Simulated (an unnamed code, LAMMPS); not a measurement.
# Glassy 74SiO2-7MgO-10SrO-10ZnO (mol %) (115 atoms): cost and accuracy of settings, part 2 of 5

Aim: see how far forces, energy, pressure and gap of glassy 74SiO2-7MgO-10SrO-10ZnO (mol %) (115 atoms) move when the settings change, and what each change costs. A setting counts as converged where the r.m.s. difference of forces stays under 1 % of the r.m.s. force.

unnamed code; Kohn-Sham DFT, PBE, PAW (set soft_2), plane waves.

The cell: 31 Si, 3 Mg, 4 Sr, 4 Zn and 73 O. The quench rate of 50 K/ps is many orders above laboratory rates. The starting topology of bonds comes from the classical model. Only the Γ point is sampled in the main run, in a cell whose shortest periodic width is 12 Å.

So far. Step 4 (Functional r2SCAN (500 eV)): Forces differ from the reference by 132 meV/Å r.m.s., 9.8 % of their size; the pressure by -4.5 GPa and the gap by +0.46 eV. It took 45 s and 11 cycles; the reference's time can't be set against it, since the two runs asked for unlike analyses.

## 5. Charge -1 (smearing 0.025 eV, spin polarised)

One electron is added with the atoms held, which probes the frontier levels; spin is allowed. Besides, the occupations change to fermi-dirac smearing of 0.025 eV.

This step: Kohn-Sham DFT, PBE, PAW (set soft_2), plane waves (unnamed code).

The input, input.yaml:

```yaml
crystal:
  lattice:
    - [11.78924, 0.0, 0.0]
    - [0.0, 11.78924, 0.0]
    - [0.0, 0.0, 11.78924]
  atoms:
    [... the 115 atom lines of step 3 ...]
total_charge: -1
kpoints:
  mp_grid: { grid: [1, 1, 1] }
hamiltonian:
  xc: pbe
scf:
  occupations: { method: fermi_dirac, width: 0.025 }
output:
  forces: true
  stress: true
  populations: true
  dos:
    method: { smearing: { sigma: 0.15 } }
    de: 0.1
    projected: { site_lists: { Mg: [Mg], O: [O], Si: [Si], Sr: [Sr], Zn: [Zn] } }
  eigenvalues: true
  write_density: true
  write_potential: true
  volumetric_format: npy
magnetization:
  spin_polarized: true
```

The run is started by

```bash
> dft run input.yaml --threads 8 --pin off --max-ram 15872MiB --backend cpu --events-out ev --progress --plain --runs-dir out
```

Numbers of over 12 decimals in the logs are rounded to 6 here.

Output:

```text
[...]
Crystal: 115 atoms, lattice volume = 1638.541 Å³
Basis set: ecut = 420 eV, 31967 PW (Γ), exchange–correlation on 160×160×160 points (8 copies of the dense FFT grid, shifted against one another)
Bands: 456, of which v1, the nominal top of the filled ones, is band 341 counted from 1 (340 counted from 0)
Symmetry: 1 space group operations
[...]
k-points: 1
[...]
SCF iter   1: F=—  HF=-94525.596142 eV  |F-HF|=—  |Δ(HF+E_count)|=         —  Δρ=5.35e-2 (↑5.35e-2 ↓5.35e-2)  dr2=1.97e2  dr2_m=0.00e0  M=0.000 μB ∫|m|=0.000 μB  β_m=0.30  ethr=3.10e-3  ⟨swp⟩=9.0  Hψ=2662  notcnv=0  defer=97
[...]
spin=Collinear: Resta preconditioning applied to the charge; magnetization (m = ρ↑ − ρ↓) channel mixes plain (no charge-response kernel on spin).
SCF iter   2: F=—  HF=-94480.431831 eV  |F-HF|=—  |Δ(HF+E_count)|=    4.52e1  Δρ=2.71e-2 (↑2.71e-2 ↓2.71e-2)  dr2=5.98e1  dr2_m=0.00e0  M=0.000 μB ∫|m|=0.000 μB  β_m=0.44  ethr=3.10e-3  ⟨swp⟩=3.0  Hψ=859  notcnv=0  defer=110
SCF iter   3: F=—  HF=-94464.277234 eV  |F-HF|=—  |Δ(HF+E_count)|=    1.62e1  Δρ=1.09e-2 (↑1.09e-2 ↓1.09e-2)  dr2=8.03e0  dr2_m=0.00e0  M=0.000 μB ∫|m|=0.000 μB  β_m=0.62  ethr=3.10e-3  ⟨swp⟩=4.0  Hψ=1221  notcnv=0  defer=111
[...]
SCF iter  15: F=—  HF=-94462.886891 eV  |F-HF|=—  |Δ(HF+E_count)|=   3.83e-7  Δρ=1.87e-6 (↑1.87e-6 ↓1.86e-6)  dr2=2.35e-7  dr2_m=7.12e-10  M=0.983 μB ∫|m|=1.029 μB  β_m=0.76  ethr=9.14e-11  ⟨swp⟩=2.5  Hψ=1351  notcnv=0  defer=217
SCF iter  16: F=-94462.886891 eV  HF=-94462.886891 eV  |F-HF|=1.02e-9  |Δ(HF+E_count)|=   5.91e-8  Δρ=8.44e-7 (↑8.44e-7 ↓7.73e-7)  dr2=5.50e-8  dr2_m=9.51e-11  M=0.983 μB ∫|m|=1.029 μB  ethr=1.47e-11  ⟨swp⟩=20.0  Hψ=8903  notcnv=0
SCF 1 converged in 16 iterations: F = -94462.886891 eV  dr2 = 5.50e-8
[...]
SCF converged after 16 iterations
Magnetization: 0.9826 μB (340.9913 up, 340.0087 down)
Absolute magnetization: 1.0333 μB (∫|ρ↑−ρ↓|, with the PAW one-centre terms)
[...]
Per-site moments (μB) at R_I (Å): [(0.000187097, 0.653626), (0.00017711, 0.656213), (0.000178633, 0.662467), (0.000480012, 0.645599), (0.000473551, [...]
Free energy (F): -94462.886891 eV
[...]
Internal energy: -94462.884399 eV  (E = F + TS)
E sigma→0 (E₀):  -94462.885645 eV
Entropy (-TS):   -0.002493 eV (-0.022 meV/atom)
Fermi energy:    6.539534 eV
[...]
Σ components = -94462.886891   (vs F -94462.886891, Δ=0.00e0)
--- Forces (eV/Å), atoms counted from 1 ---
  atom   1  Si    -0.86111927     0.80641226    -2.37867313
  atom   2  Si     1.10068693     1.83697929    -1.33880529
  atom   3  Si     0.77721321     2.23324177    -0.10718910
  atom   4  Si    -1.68093252     0.28627728    -1.69402847
[...]
atom 115  O     -0.57331718     0.23278748     0.92406666
  max |Σ_I F_I| component: 1.49e-4 eV/Å
--- Stress (GPa, compression-positive) ---
        5.698294      -0.219298       2.156563
       -0.219299       4.167523      -1.251114
        2.156564      -1.251115       3.124762
  P = ⅓ Tr σ = 4.3302 GPa (43.302 kbar)
--- Band table (eV) ---
[...]
--- Löwdin populations: 115 sites ---
  site symbol       q [e]    m [muB]
     0     Si      2.1940     0.0013
     1     Si      2.2021     0.0015
     2     Si      2.2131     0.0015
[...]
114      O      6.9792     0.0010
  spilling = 0.012798 (of n_electrons = 681.000000)
```

It took 44 s on 8 threads of Arm Neoverse V2, shared host; peak memory 4 GiB.

The program notes that spin was on with no starting moments and the stability of the SCF solution was not settled.

Keys that differ from the reference: magnetization.spin_polarized = true, scf.occupations.method = "fermi_dirac", scf.occupations.width = 0.025 and total_charge = -1.

Forces differ from the reference by 154 meV/Å r.m.s., 11 % of their size. It took 2.0 times the reference's time (shared host, so rough). The charged cell sits on a uniform background.

Read from the output:

```
free energy                                      : -94462.8869 eV
free energy per atom                             : -821.4164 eV/atom
SCF cycles                                       : 16
pressure                                         : 4.33 GPa
r.m.s. force component                           : 1.327 eV/Å
longest force                                    : 6.257 eV/Å
Fermi energy                                     : 6.54 eV
gap (highest filled to lowest empty level) : 0.2369 eV
total moment                                     : 0.9826 μB
absolute moment                                  : 1.033 μB
spilling of the projection                       : 0.0128
```

Length of the force by element and coordination:

| element | coordination | atoms | mean length of the force (eV/Å) | spread | least | most |
| --- | --- | --- | --- | --- | --- | --- |
| Mg | all | 3 | 1.38 | 0.314 | 0.942 | 1.66 |
| Mg | 3 | 2 | 1.60 | 0.0559 | 1.55 | 1.66 |
| Mg | 4 | 1 | 0.942 | 0 | 0.942 | 0.942 |
| O | all | 73 | 1.88 | 1.10 | 0.281 | 6.26 |
| O | 2 | 51 | 1.82 | 1.09 | 0.281 | 6.26 |
| O | 3 | 21 | 2.09 | 1.09 | 0.654 | 5.48 |
| O | 4 | 1 | 0.711 | 0 | 0.711 | 0.711 |
| Si | all | 31 | 2.68 | 0.776 | 1.38 | 4.91 |
| Sr | all | 4 | 0.865 | 0.347 | 0.444 | 1.40 |
| Sr | 4 | 1 | 0.893 | 0 | 0.893 | 0.893 |
| Sr | 5 | 1 | 0.727 | 0 | 0.727 | 0.727 |
| Sr | 6 | 2 | 0.921 | 0.477 | 0.444 | 1.40 |
| Zn | all | 4 | 1.52 | 0.631 | 0.944 | 2.59 |
| Zn | 3 | 2 | 1.07 | 0.131 | 0.944 | 1.21 |
| Zn | 4 | 2 | 1.97 | 0.617 | 1.35 | 2.59 |

Löwdin charges by element and coordination (they lack the spilled electrons, 0.076 e an atom on average):

| element | coordination | atoms | mean charge (e) | spread | least | most |
| --- | --- | --- | --- | --- | --- | --- |
| Mg | all | 3 | 1.63 | 0.0095 | 1.62 | 1.65 |
| Mg | 3 | 2 | 1.64 | 0.0083 | 1.63 | 1.65 |
| Mg | 4 | 1 | 1.62 | 0 | 1.62 | 1.62 |
| O | all | 73 | -0.874 | 0.106 | -1.27 | -0.763 |
| O | 2 | 51 | -0.831 | 0.0712 | -1.03 | -0.763 |
| O | 3 | 21 | -0.959 | 0.0873 | -1.06 | -0.834 |
| O | 4 | 1 | -1.27 | 0 | -1.27 | -1.27 |
| Si | all | 31 | 1.74 | 0.0415 | 1.65 | 1.81 |
| Sr | all | 4 | 1.68 | 0.0729 | 1.59 | 1.78 |
| Sr | 4 | 1 | 1.59 | 0 | 1.59 | 1.59 |
| Sr | 5 | 1 | 1.64 | 0 | 1.64 | 1.64 |
| Sr | 6 | 2 | 1.75 | 0.0291 | 1.72 | 1.78 |
| Zn | all | 4 | 1.45 | 0.0445 | 1.40 | 1.50 |
| Zn | 3 | 2 | 1.40 | 0.0056 | 1.40 | 1.41 |
| Zn | 4 | 2 | 1.49 | 0.0024 | 1.49 | 1.50 |

Density of states as counts of states in windows of 1 eV (from the Fermi level), total and the larger projections:

| from (eV) | to (eV) | total up | total down | O p | Si p | Zn d |
| --- | --- | --- | --- | --- | --- | --- |
| -18 | -17 | 0.9 | 1.0 | 0.0 | 0.2 | 0.0 |
| -17 | -14 | 0.0 | 0.0 | 0.0 | 0.0 | 0.0 |
| -14 | -13 | 3.1 | 3.1 | 4.2 | 0.3 | 0.0 |
| -13 | -12 | 7.4 | 7.4 | 10.0 | 0.8 | 0.0 |
| -12 | -11 | 7.7 | 7.7 | 10.8 | 1.5 | 0.0 |
| -11 | -10 | 12.0 | 12.0 | 17.5 | 3.4 | 0.2 |
| -10 | -9 | 19.6 | 19.6 | 29.4 | 7.2 | 1.2 |
| -9 | -8 | 18.9 | 18.8 | 21.3 | 3.2 | 11.3 |
| -8 | -7 | 34.8 | 34.9 | 44.4 | 4.0 | 17.0 |
| -7 | -6 | 39.3 | 39.3 | 66.2 | 3.6 | 4.5 |
| -6 | -5 | 37.0 | 37.0 | 66.4 | 2.2 | 2.4 |
| -5 | -4 | 37.4 | 37.4 | 69.2 | 1.5 | 1.8 |
| -4 | -3 | 18.4 | 18.5 | 34.1 | 0.6 | 1.1 |
| -3 | -2 | 2.6 | 2.7 | 5.0 | 0.1 | 0.1 |
| -2 | -1 | 0.7 | 0.7 | 1.3 | 0.0 | 0.0 |
| -1 | 0 | 0.9 | 0.1 | 0.1 | 0.0 | 0.0 |
| 0 | 1 | 0.9 | 0.9 | 0.1 | 0.0 | 0.0 |
| 1 | 2 | 5.5 | 5.7 | 1.0 | 0.9 | 0.0 |
| 2 | 3 | 10.7 | 10.8 | 1.5 | 3.2 | 0.0 |
| 3 | 4 | 17.1 | 17.0 | 2.4 | 7.5 | 0.0 |
| 4 | 5 | 22.5 | 22.7 | 3.5 | 14.1 | 0.0 |

Between -26 and -18 eV lie 168 more states.

The stored curve holds about 649 of the 681 electrons; the rest, give or take the few that broadening carries across the Fermi level, lie in deeper levels below its range.

The levels nearest the highest filled one (over half full), pooled over k-points and spins:

| level less the highest filled one (eV) | occupation |
| --- | --- |
| -2.64 | 1 |
| -2.01 | 1 |
| -2.00 | 1 |
| -1.86 | 1 |
| -1.85 | 1 |
| 0 | 0.991 |
| 0.237 | 0.009 |
| 1.10 | 0 |
| 1.24 | 0 |
| 1.32 | 0 |
| 1.41 | 0 |
| 1.46 | 0 |

Spin density in the ab plane at fractional z = 0.090, with atoms of Si and Mg and Sr and O within 0.2 Å of it.

Ten even steps from '0' (-0.29 × 1e-2 e/Å³) to '9' (1.89 × 1e-2 e/Å³), each cell a mean:
```
111122111111111111111111111111111
111111111111111111111111111111111
111111111111111111111111111111111
111111111111111111111111111111111
111111111111111111111111111111111
111111111111111111111111111111111
111111111122111111111111111111111
111111111122111111111111111122222
221113521122111111111111111123443
322111211111111111111111111123665
222222111111111111111110011111232
111223211111111111111113841124442
111112211221111111111113421112332
211111111111111111111111122333322
422111111111111111111112345667765
753221111111111111111223567788898
975322111111111111112234677767899
975422111111111111112235666432469
654321111111111111112234564236226
432211111111111111112234554227303
211111111111111111111223445410011
123211111111111112111122334432211
135211111111111112211112222222211
110011111111111111111111111111111
```
Columns run along a (11.8 Å), rows up along b (11.8 Å). Atoms in or near the plane, at fractional coordinates: Si at (0.56, 0.94), Mg at (0.41, 0.69), Sr at (0.89, 0.18), O at (0.31, 0.45), O at (0.19, 0.64), O at (0.07, 0.05), O at (0.72, 0.52), O at (0.46, 0.85).

Electrostatic potential energy in the ab plane at fractional z = 0.090, with atoms of Si and Mg and Sr and O within 0.2 Å of it. With pseudopotentials it is smooth inside the atoms' cores, unlike the true potential.

Values in eV, 13 rows by 16 columns, each cell a mean:
```
  9   6 -10 -19   2   9   9   2 -36 -41  -3   6   3   4   8   9
  9   9   2   0   8  10   3 -29 -19 -14   2   4  -4 -12   5   9
  8   7   4   6   8   7   2 -16   3   8   9   7   4   2   7   9
  8   5   1   3   6  -3 -31 -16   6   9  10   9   9   8   8   8
  6   6 -17 -32   3  -2 -29 -14   6   9  10  10   9   7   4   4
  1   6  -3 -15   1   5   5   6   7   3   3 -13   1   0 -28 -24
  0   6   0 -11 -17 -16   6   7   5  -2  -4 -28  -6  -4 -41 -37
  6   9   8   7 -13 -24 -25 -16 -28  -9   6   8   9   6   0   0
  8   9  10  10   8  -4 -39 -24  -5   4   8   8   8   7   6   7
  6   8   9  10   9  -2 -20   3   8   9   8   7   5  -3 -14  -2
  5   9  10  10   9   5  -2   6   9   9   8   7   2 -31 -50 -25
  0  -9   6   6   1   1  -3  -6 -17   6   9   7   5  -9 -24  -5
 -8 -31 -15 -22 -23  -6   5  -4 -25  -4   6   8   7   7   6   8
```
Columns run along a (11.8 Å; values clipped at the 3rd and 97th percentile), rows up along b (11.8 Å). Atoms in or near the plane, at fractional coordinates: Si at (0.56, 0.94), Mg at (0.41, 0.69), Sr at (0.89, 0.18), O at (0.31, 0.45), O at (0.19, 0.64), O at (0.07, 0.05), O at (0.72, 0.52), O at (0.46, 0.85).

## 6. K-mesh 2×2×2

A denser mesh tests the sampling of the Brillouin zone.

input.yaml, the sections that differ from step 5:

```yaml
kpoints:
  mp_grid: { grid: [2, 2, 2] }
scf:
  occupations: { method: fixed }
output:
  forces: true
  stress: true
  populations: true
  dos:
    method: { smearing: { sigma: 0.15 } }
    de: 0.1
    projected: { site_lists: { Mg: [Mg], O: [O], Si: [Si], Sr: [Sr], Zn: [Zn] } }
  eigenvalues: true
# crystal, hamiltonian: as in step 5
# total_charge: removed
# magnetization: removed
```

Output:

```text
[...]
Crystal: 115 atoms, lattice volume = 1638.541 Å³
Basis set: ecut = 420 eV, 31967 PW (Γ), exchange–correlation on 160×160×160 points (8 copies of the dense FFT grid, shifted against one another)
Bands: 455, of which v1, the nominal top of the filled ones, is band 340 counted from 1 (339 counted from 0)
Symmetry: 1 space group operations
[...]
k-points: 8
[...]
SCF iter   1: F=—  HF=-94469.300638 eV  |F-HF|=—  |Δ(HF+E_count)|=         —  Δρ=2.29e-3  dr2=1.43e-1  ethr=1.77e-3  ⟨swp⟩=5.0  Hψ=14245  notcnv=0  defer=878
[...]
SCF iter   9: F=—  HF=-94469.288241 eV  |F-HF|=—  |Δ(HF+E_count)|=   7.67e-7  Δρ=3.62e-6  dr2=1.87e-7  ethr=1.80e-10  ⟨swp⟩=2.0  Hψ=4948  notcnv=0  defer=884
SCF iter  10: F=-94469.288241 eV  HF=-94469.288241 eV  |F-HF|=6.04e-9  |Δ(HF+E_count)|=   7.13e-8  Δρ=1.62e-6  dr2=3.99e-8  ethr=1.47e-11  ⟨swp⟩=19.8  Hψ=25227  notcnv=0
SCF 1 converged in 10 iterations: F = -94469.288241 eV  dr2 = 3.99e-8
[...]
SCF converged after 10 iterations
Free energy (F): -94469.288241 eV
[...]
Internal energy: -94469.288241 eV  (E = F + TS)
E sigma→0 (E₀):  -94469.288241 eV
Fermi energy:    4.689839 eV
[...]
Σ components = -94469.288241   (vs F -94469.288241, Δ=0.00e0)
--- Forces (eV/Å), atoms counted from 1 ---
  atom   1  Si    -0.91658637     0.80423723    -2.28650488
  atom   2  Si     1.05863897     1.72091326    -1.42390844
  atom   3  Si     0.67121694     2.09020886    -0.09581877
  atom   4  Si    -1.58971231     0.35268969    -1.59570808
[...]
atom 115  O     -0.51078667     0.16437200     0.84226683
  max |Σ_I F_I| component: 7.49e-5 eV/Å
--- Stress (GPa, compression-positive) ---
        5.691917      -0.164219       2.071143
       -0.164219       4.037120      -1.319847
        2.071144      -1.319849       2.855246
  P = ⅓ Tr σ = 4.1948 GPa (41.948 kbar)
--- Band table (eV; the first three rows and the last of 8) ---
[...]
--- Löwdin populations: 115 sites ---
  site symbol       q [e]
     0     Si      2.1897
     1     Si      2.1979
     2     Si      2.2077
[...]
114      O      6.9739
  spilling = 0.012662 (of n_electrons = 680.000000)
```

Run time: 3.6 min. Hardware: 8 threads; peak memory 12 GiB.

The program notes that it cut back its work space to fit the memory limit.

Forces differ from the reference by 2.2 meV/Å r.m.s., 0.16 % of their size, well within a tolerance of 1 %; the energy by -0.52 meV/atom and the gap by +0.0081 eV. It took 3.6 min and 10 cycles; the reference's time can't be set against it, since the two runs asked for unlike analyses.

(Continued in part 3 of 5.)

[Logs are printed without paths, hosts, clocks, repeated set-up lines and the standing remarks that a program may print on its own settings, such as how far it seeks lower states.]

[Hosts, paths, dates, database ids (printed as entryN), source tags and the programs' standing remarks are cut or masked in the printed files.]
